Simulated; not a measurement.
**AlGaAs2 (zincblende [001] superlattice) (P-4m2): the gap up the ladder of methods**

Wanted: a ladder of band gaps for AlGaAs2 (zincblende [001] superlattice) (P-4m2), from density functionals to G0W0.

Main program and level: unnamed code; density functionals, hybrids and G0W0, plane waves, PAW.

The structure was built from a prototype and need not be the compound's stable phase.

## 1. Set-up

It takes space group P-4m2 (No. 115, tetragonal). Conventional cell: a = 4.013 Å, b = 4.013 Å, c = 5.653 Å, α = 90.00°, β = 90.00°, γ = 90.00°. Nearest to Ga lie 4 As at 2.46 Å. As has 2 Al at 2.45 Å and 2 Ga at 2.46 Å nearest. Nearest to Al lie 4 As at 2.45 Å. It derives from GaAs. Farther neighbours are not listed.

The structure was relaxed with PBEsol. The runs that relaxed it are not among those shown. The default PAW set here is soft_1. Its files were made with PBE; for other functionals the partial waves and projectors stay those of PBE.

## 2. PBEsol on the 6×6×4 mesh

Levels along a band path and on the mesh show where this functional puts the band edges.

This step: DFT, PBEsol, plane waves, PAW.

File input.yaml:

```yaml
crystal:
  lattice:
    - [4.01296371, 0.0, 0.0]
    - [0.0, 4.0129615561, 0.0]
    - [0.0, 0.0, 5.6531360354]
  atoms:
    - { symbol: Ga, position: [0.0, 0.0, 0.124869138] }
    - { symbol: As, position: [0.5, 0.0, 0.3751067991] }
    - { symbol: Al, position: [0.5, 0.5, 0.6248211407] }
    - { symbol: As, position: [0.0, 0.5, 0.8745754091] }
kpoints:
  mp_grid: { grid: [6, 6, 4] }
  band_path:
    path:
      - [[0.0, 0.0, 0.0], [0.5, 0.0, 0.0], [0.5, 0.5, 0.0], [0.0, 0.5, 0.0], [0.0, 0.0, 0.0], [0.0, 0.0, 0.5], [0.5, 0.0, 0.5], [0.5, 0.5, 0.5], [0.0, 0.5, 0.5], [0.0, 0.0, 0.5]]
      - [[0.5, 0.0, 0.0], [0.5, 0.0, 0.5]]
      - [[0.0, 0.5, 0.0], [0.0, 0.5, 0.5]]
      - [[0.5, 0.5, 0.0], [0.5, 0.5, 0.5]]
    npoints: 10
hamiltonian:
  xc: pbesol
  pseudopotentials: { kind: paw, paw: { folder: "./paw" } }
scf:
  occupations: { method: fermi_dirac, width: 0.02 }
  n_extra_bands: 5
output:
  eigenvalues: true
  forces: true
  stress: true
  write_density: true
  write_potential: true
  elf: true
  volumetric_format: npy
```

Command:

```bash
> dft run input.yaml --threads 3 --pin off --max-ram 92160MiB --backend cuda --events-out ev --progress --plain --runs-dir out --devices 1 --max-vram 13GiB
```

Numbers of over 12 decimals in the logs are rounded to 6 here.

Output:

```text
Warning: <dir> the record states the generating functional pbe (its physics header spells it `PBE`), which answers neither for hamiltonian.xc's functional nor for the pbesol family's — results may be inconsistent (PPs are generated against a specific XC)
Warning: <dir> the record states the generating functional pbe (its physics header spells it `PBE`), which answers neither for hamiltonian.xc's functional nor for the pbesol family's — results may be inconsistent (PPs are generated against a specific XC)
Warning: <dir> the record states the generating functional pbe (its physics header spells it `PBE`), which answers neither for hamiltonian.xc's functional nor for the pbesol family's — results may be inconsistent (PPs are generated against a specific XC)
scf.n_extra_bands = 5 over 23 filled bands (N_el = 46.0): the run solves 28 bands
GPUs: using 1 of 1 available (devices: 1).
Engine: dft, x86_64-unknown-linux-gnu
Pseudopotentials: kind: paw
Pseudopotential: Ga, paw, valence charge 13, recommended cutoff 420 eV (normal), <dir>
Pseudopotential: As, paw, valence charge 15, recommended cutoff 420 eV (normal), <dir>
Pseudopotential: Al, paw, valence charge 3, recommended cutoff 420 eV (normal), <dir>
Functional definition: PBEsol
  exchange = pbesol_x
  correlation = pbesol_c
device memory: the entry about to start is reckoned to put 2.2 GiB on a device that reports 73.3 GiB free (of which the cap on the GPU budget leaves the run 13.0 GiB)
GPU FFT provider: cuFFT
GPU libraries: cuBLAS 13.8.2, cuFFT 12.4.0, cuSOLVER 12.3.4
Crystal: 4 atoms, lattice volume = 91.037 Å³
Basis set: ecut = 420 eV, 1787 PW (Γ), exchange–correlation on 54×54×80 points (8 copies of the dense FFT grid, shifted against one another)
Bands: 28, of which v1, the nominal top of the filled ones, is band 23 counted from 1 (22 counted from 0)
Symmetry: 4 space group operations
Space group: Pmm2 (ITA 25), of the structure as read, at distance tolerance 4.5e-5 Å
k-points: 48 of 144 (time reversal used)
Non-local potential: Ga, projectors of the file, l = 0: 2, l = 1: 2, l = 2: 3, l = 3: 1
Non-local potential: As, projectors of the file, l = 0: 2, l = 1: 2, l = 2: 3, l = 3: 1
Non-local potential: Al, projectors of the file, l = 0: 2, l = 1: 2, l = 2: 1
PAW form: soft (Blöchl's): semilocal exchange-correlation on the pseudo side does not see the compensation charge
PAW frozen core: Ga, regenerated for the run's functional, and the local potential with it (the file was generated under x = pbe(κ = 0.804, μ = 0.219515), c = pbe(β = 0.066725))
PAW frozen core: As, regenerated for the run's functional, and the local potential with it (the file was generated under x = pbe(κ = 0.804, μ = 0.219515), c = pbe(β = 0.066725))
PAW frozen core: Al, regenerated for the run's functional, and the local potential with it (the file was generated under x = pbe(κ = 0.804, μ = 0.219515), c = pbe(β = 0.066725))
PAW one-centre angular grid: Ga, 590 points (default); XC on 64 Gauss nodes
PAW one-centre angular grid: As, 590 points (default); XC on 64 Gauss nodes
PAW one-centre angular grid: Al, 110 points (default); XC on 64 Gauss nodes
Initial density: superposition of atomic densities (chi_scale 0.1, normalization cell, long waves kept (reshape's long-wave potential 0.01 eV rms))
Initial wavefunctions: pseudopotential atomic-orbital guess
GPU buffer pool allocated for 29160 grid points (all kernels)
GPU transforms: local potential and band sums: pruned to the plane-wave sphere, on 27×27×40
Functional: x = pbesol(κ = 0.804, μ = 0.123457), c = pbesol(β = 0.046)
SCF iter   1: F=—  HF=-13895.582314 eV  |F-HF|=—  |Δ(HF+E_count)|=         —  Δρ=4.17e-2  dr2=1.11e0  ethr=3.10e-3  ⟨swp⟩=7.1  Hψ=6030  notcnv=0
preconditioner: auto → Resta (q_TF=auto, 2.435 Å⁻¹)  ε∞=3.4  [insulator: Δε(μ)=1.143 eV  Ē_g=12.874 eV  σ=0.020 eV  W_gap=1.00  n_scr=20 (ndim 8)  ℏωp=19.8 eV  f_vac=0.000  D(μ)=0.00/eV (n_scr^D=0)  ε∞_Penn≈3.4]
SCF iter   2: F=—  HF=-13895.389184 eV  |F-HF|=—  |Δ(HF+E_count)|=   1.93e-1  Δρ=2.24e-2  dr2=3.62e-1  ethr=2.41e-3  ⟨swp⟩=2.0  Hψ=1944  notcnv=0  defer=23
SCF iter   3: F=—  HF=-13895.300023 eV  |F-HF|=—  |Δ(HF+E_count)|=   8.92e-2  Δρ=3.61e-3  dr2=1.16e-2  ethr=7.87e-4  ⟨swp⟩=2.0  Hψ=2160  notcnv=0  defer=24
SCF iter   4: F=—  HF=-13895.289513 eV  |F-HF|=—  |Δ(HF+E_count)|=   1.05e-2  Δρ=1.85e-3  dr2=2.45e-3  ethr=2.53e-5  ⟨swp⟩=3.0  Hψ=2759  notcnv=0  defer=24
SCF iter   5: F=—  HF=-13895.291189 eV  |F-HF|=—  |Δ(HF+E_count)|=   1.68e-3  Δρ=4.35e-4  dr2=1.82e-4  ethr=5.33e-6  ⟨swp⟩=2.0  Hψ=2159  notcnv=0  defer=24
SCF iter   6: F=—  HF=-13895.291122 eV  |F-HF|=—  |Δ(HF+E_count)|=   6.78e-5  Δρ=1.68e-4  dr2=2.81e-5  ethr=3.95e-7  ⟨swp⟩=2.0  Hψ=2424  notcnv=0  defer=24
SCF iter   7: F=—  HF=-13895.291281 eV  |F-HF|=—  |Δ(HF+E_count)|=   1.59e-4  Δρ=5.97e-5  dr2=1.90e-6  ethr=6.10e-8  ⟨swp⟩=2.0  Hψ=2453  notcnv=0  defer=23
SCF iter   8: F=-13895.291284 eV  HF=-13895.291284 eV  |F-HF|=7.41e-8  |Δ(HF+E_count)|=   2.79e-6  Δρ=8.04e-6  dr2=5.68e-8  ethr=2.17e-10  ⟨swp⟩=9.3  Hψ=10885  notcnv=0
SCF 1 converged in 8 iterations: F = -13895.291284 eV  dr2 = 5.68e-8
[...]
device memory: the entry about to start is reckoned to put 1.3 GiB on a device that reports 71.8 GiB free (of which the cap on the GPU budget leaves the run 13.0 GiB)
NSCF: frozen V_eff on 124 k-points
SCF converged after 8 iterations
Free energy (F): -13895.291284 eV
Harris-Foulkes:  -13895.291284 eV  (|F-HF|=7.41e-8)
Internal energy: -13895.291284 eV  (E = F + TS)
E sigma→0 (E₀):  -13895.291284 eV
Fermi energy:    7.333174 eV
--- Per-component energies (eV) ---
  E_band       = -606.385819
  E_kinetic    = 330.454465
  E_local      = -6341.955272  (includes V_loc(G=0)·N_el)
  E_nonlocal   = -865.722198
  E_hartree    = 3570.642611
  E_xc         = -240.139870
  E_vxc        = -232.827623  (∫ρ·V_xc dr)
  E_paw        = -6351.434012  (= ΣΔE_a)
  E_vpaw       = -637.611414  (= ΣTr[D̂ρ^β])
  E_aug_tail   = -0.000273  (compensation charges beyond the density's cutoff)
  E_ewald      = -3999.951715
  E_core_change = 2.814979  (= ΣΔE_core)
  E_smearing   = -0.000000  (= −TS)
  E_closure    = -0.000000  (closes the sum)
  Σ components = -13895.291284   (vs F -13895.291284, Δ=0.00e0)
--- Forces (eV/Å), atoms counted from 1 ---
  atom   1  Ga     0.00000000     0.00000000    -0.00207070
  atom   2  As     0.00000000     0.00000000    -0.00057021
  atom   3  Al     0.00000000     0.00000000     0.00172754
  atom   4  As     0.00000000     0.00000000     0.00091433
  max |Σ_I F_I| component: 9.54e-7 eV/Å
--- Stress (GPa, compression-positive) ---
       -0.000227       0.000000       0.000000
        0.000000      -0.000982       0.000000
        0.000000       0.000000      -0.001329
  P = ⅓ Tr σ = -0.0008 GPa (-0.008 kbar)
--- Band table (eV; the first three rows and the last of 48) ---
  k-point 0: bands = [... 19 lower, 4.3995, 6.7969, 6.8270, 6.8271, 7.8386, 8.2346, 8.8970, 10.8074, ... 1 higher]
  k-point 1: bands = [... 19 lower, 4.6338, 5.1849, 6.2558, 6.2560, 8.2819, 9.1684, 9.7817, 10.1303, ... 1 higher]
  k-point 2: bands = [... 19 lower, 5.2060, 5.2066, 5.4190, 5.4196, 8.8007, 9.2031, 10.2597, 10.3350, ... 1 higher]
  k-point 47: bands = [... 19 lower, 3.3854, 3.5635, 3.7458, 3.7459, 11.2442, 11.2450, 11.6433, 12.2531, ... 1 higher]
```

The job ended after 8.3 s (1 × NVIDIA H100 80GB HBM3 (shared by 6 runs) with 3 threads of AMD EPYC 7R13 (Zen 3), shared host; peak memory 0.96 GiB; 4.9 s of CPU time).

In the SCF lines HF is the Harris–Foulkes energy and dr2 the Hartree energy of the density residual, in eV; the loop may stop once dr2 is under the threshold and the program's other checks hold. Hψ counts applications of the Hamiltonian.

This step gave:

```
pressure             : -8.46e-4 GPa
filled bands         : 23
gap                  : 1.011 eV
valence top at       : Γ
conduction bottom at : Γ
least direct gap     : 1.011 eV
```

Over mesh and path the gap is 1.011 eV, direct, at k = Γ. The program's warnings for this run: pseudo functional mismatch.

## 3. PBEsol+SOC on the 6×6×4 mesh

This run has two-component orbitals with spin-orbit coupling.

This step: DFT, PBEsol with spin-orbit coupling, plane waves, PAW.

input.yaml, the sections that differ from step 2:

```yaml
kpoints:
  mp_grid: { grid: [6, 6, 4] }
  band_path:
    path:
      - [0.0, 0.0, 0.0]
      - [0.5, 0.0, 0.0]
      - [0.5, 0.5, 0.0]
      - [0.0, 0.5, 0.0]
      - [0.0, 0.0, 0.5]
      - [0.5, 0.0, 0.5]
      - [0.5, 0.5, 0.5]
      - [0.0, 0.5, 0.5]
    npoints: 1
hamiltonian:
  xc: pbesol
  pseudopotentials: { kind: paw_fr, paw: { folder: "./paw" } }
scf:
  occupations: { method: fermi_dirac, width: 0.02 }
  n_extra_bands: 10
magnetization:
  noncollinear: true
  spin_orbit: true
# crystal, output: as in step 2
```

Output:

```text
[...]
GPUs: using 1 of 1 available (devices: 1).
[...]
non-collinear run that drives no moment, with spin-orbit: no starting moment large enough to seed its density (crystal.atoms[].spin), no starting occupations that ask for one, no magnetisation constraint and no magnetic field, so the semilocal B_xc is pinned to zero
[...]
GPU FFT provider: cuFFT
GPU libraries: cuBLAS 13.8.2, cuFFT 12.4.0, cuSOLVER 12.3.4
Crystal: 4 atoms, lattice volume = 91.037 Å³
Basis set: ecut = 420 eV, 1787 PW (Γ), exchange–correlation on 54×54×80 points (8 copies of the dense FFT grid, shifted against one another)
Bands: 56, of which v1, the nominal top of the filled ones, is band 46 counted from 1 (45 counted from 0)
Symmetry: 4 space group operations + 4 with time reversal
[...]
k-points: 48 of 144 (time reversal used)
[...]
--- Forces (eV/Å), atoms counted from 1 ---
  atom   1  Ga     0.00000000     0.00000000    -0.00207031
  atom   2  As     0.00000000     0.00000000    -0.00096162
  atom   3  Al     0.00000000     0.00000000     0.00172660
  atom   4  As     0.00000000     0.00000000     0.00130520
  max |Σ_I F_I| component: 1.33e-7 eV/Å
--- Stress (GPa, compression-positive) ---
       -0.006218       0.000000       0.000000
        0.000000      -0.006974       0.000000
        0.000000       0.000000      -0.006572
  P = ⅓ Tr σ = -0.0066 GPa (-0.066 kbar)
--- Band table (eV; the first three rows and the last of 48) ---
  k-point 0: bands = [... 42 lower, 6.9100, 6.9100, 6.9310, 6.9310, 7.8400, 7.8400, 8.2347, 8.2347, ... 6 higher]
  k-point 1: bands = [... 42 lower, 6.1762, 6.1762, 6.3382, 6.3382, 8.2821, 8.2821, 9.1686, 9.1686, ... 6 higher]
  k-point 2: bands = [... 42 lower, 5.3585, 5.3585, 5.4869, 5.4869, 8.8005, 8.8005, 9.2022, 9.2022, ... 6 higher]
  k-point 47: bands = [... 42 lower, 3.7452, 3.7452, 3.7586, 3.7586, 11.2304, 11.2304, 11.2430, 11.2430, ... 6 higher]
[key lines of the parts left out:]
SCF converged after 9 iterations
Magnetization: |M| = 0.0000 μB,  M = (+0.0000, +0.0000, +0.0000) μB
Free energy (F): -13895.609863 eV
Fermi energy:    7.380527 eV
```

Run time: 17 s. Hardware: 1 × NVIDIA H100 80GB HBM3 (shared by 6 runs) with 3 threads; peak memory 1.2 GiB.

This step gave:

| Item | Value |
| --- | --- |
| pressure | -0.006588 GPa |
| gap | 0.9090 eV |
| valence top at | Γ |
| conduction bottom at | Γ |
| least direct gap | 0.9090 eV |

Over mesh and listed points the gap is 0.909 eV, direct, at k = Γ. PBEsol+SOC against PBEsol: 0.909 − 1.011 = −0.102 eV, with the same mesh, set of files (read in its fully relativistic form for the spin-orbit run) and cutoff, and both edges at the same k points. The spin-orbit run sees mesh and listed points alone, so its gap is an upper bound: the coupling can move an edge off these points, the more so as this crystal has no centre of inversion, and the change over the zone, its sign included where it is small, is not known. The program's warnings for this run: pseudo functional mismatch.

## 4. HSE06 on the 4×4×4 mesh

HSE06 mixes in a quarter of exact exchange at short range.

This step: DFT, HSE06, plane waves, PAW.

File input.yaml:

```yaml
crystal:
  lattice:
    - [4.01296371, 0.0, 0.0]
    - [0.0, 4.0129615561, 0.0]
    - [0.0, 0.0, 5.6531360354]
  atoms:
    - { symbol: Ga, position: [0.0, 0.0, 0.124869138] }
    - { symbol: As, position: [0.5, 0.0, 0.3751067991] }
    - { symbol: Al, position: [0.5, 0.5, 0.6248211407] }
    - { symbol: As, position: [0.0, 0.5, 0.8745754091] }
kpoints:
  mp_grid: { grid: [4, 4, 4] }
  band_path:
    path:
      - [0.0, 0.0, 0.0]
      - [0.5, 0.0, 0.0]
      - [0.5, 0.5, 0.0]
      - [0.0, 0.5, 0.0]
      - [0.0, 0.0, 0.5]
      - [0.5, 0.0, 0.5]
      - [0.5, 0.5, 0.5]
      - [0.0, 0.5, 0.5]
    npoints: 1
hamiltonian:
  xc: hse06
  pseudopotentials: { kind: paw, paw: { folder: "./paw" } }
scf:
  occupations: { method: fixed }
  n_extra_bands: 5
output:
  eigenvalues: true
```

Output:

```text
[...]
GPUs: using 1 of 1 available (devices: 1).
[...]
davidson cushion auto → on  (no smearing: the cushion is to keep the highest requested band from converging to the state above it; pin scf.eigensolver.cushion to override)
[...]
GPU FFT provider: cuFFT
GPU libraries: cuBLAS 13.8.2, cuFFT 12.4.0, cuSOLVER 12.3.4
Crystal: 4 atoms, lattice volume = 91.037 Å³
Basis set: ecut = 420 eV, 1787 PW (Γ)
[...]
Fermi energy:    6.516828 eV
[...]
--- Band table (eV; the first three rows and the last of 27) ---
  k-point 0: bands = [... 19 lower, 3.8726, 6.5124, 6.5126, 6.5168, 8.4686, 8.6504, 9.4002, 11.3625, ... 1 higher]
  k-point 1: bands = [... 19 lower, 4.1322, 4.9180, 5.9100, 5.9102, 8.7296, 9.6687, 10.3872, 10.6649, ... 1 higher]
  k-point 2: bands = [... 19 lower, 4.7609, 4.7617, 5.0037, 5.0046, 9.2938, 9.6723, 10.8679, 10.9228, ... 1 higher]
  k-point 26: bands = [... 19 lower, 2.8475, 2.9760, 3.2328, 3.2329, 11.7859, 11.7868, 12.4008, 12.9503, ... 1 higher]
[key lines of the parts left out:]
Free energy (F): -14037.861852 eV
```

Run time: 42 s. Hardware: 1 × NVIDIA H100 80GB HBM3 (shared by 6 runs) with 3 threads; peak memory 1.2 GiB; 21 s of CPU time.

This step gave:

```yaml
gap: 1.878 eV
valence_top_at: Γ
conduction_bottom_at: T
least_direct_gap: 1.952 eV
exact_exchange_fraction: 0.25
```

Over mesh and listed points the gap is 1.878 eV, from k = Γ to k = (0.000, 0.500, 0.500). The least direct gap found is 1.952 eV, at k = Γ. HSE06 against PBEsol: 1.878 − 1.011 = +0.867 eV. The runs also differ in mesh (6×6×4 and 4×4×4), and the conduction bottom lies at another k point, so how much of this comes from the functional alone is not known.

(Part 1 of 2 ends here.)

[Paths, hosts, dates, memory and timing lines, banners, echoed tables and standing remarks are left out of the program output.]

[Logs are printed without paths, hosts, clocks, repeated set-up lines and the standing remarks that a program may print on its own settings, such as how far it seeks lower states.]

[Runs of the session that timed out or met a known fault of the program may be left out.]

[Cells called generated may have been cut or substituted from an entry of the Crystallography Open Database or the Materials Project.]

[Hosts, paths, dates, database ids (printed as entryN), source tags and the programs' standing remarks are cut or masked in the printed files.]

[Where an RPA ε∞ is given, it is that of the G0W0 mesh and is not shown converged in it. Names of k-points follow the symmetry that the program found, which can be lower than the space group named. Band edges on a path are those of the sampled points; other points can move an edge, and change direct to indirect where valleys lie close.]

[Hybrid gaps are those of their k-mesh and are not shown converged in it.]
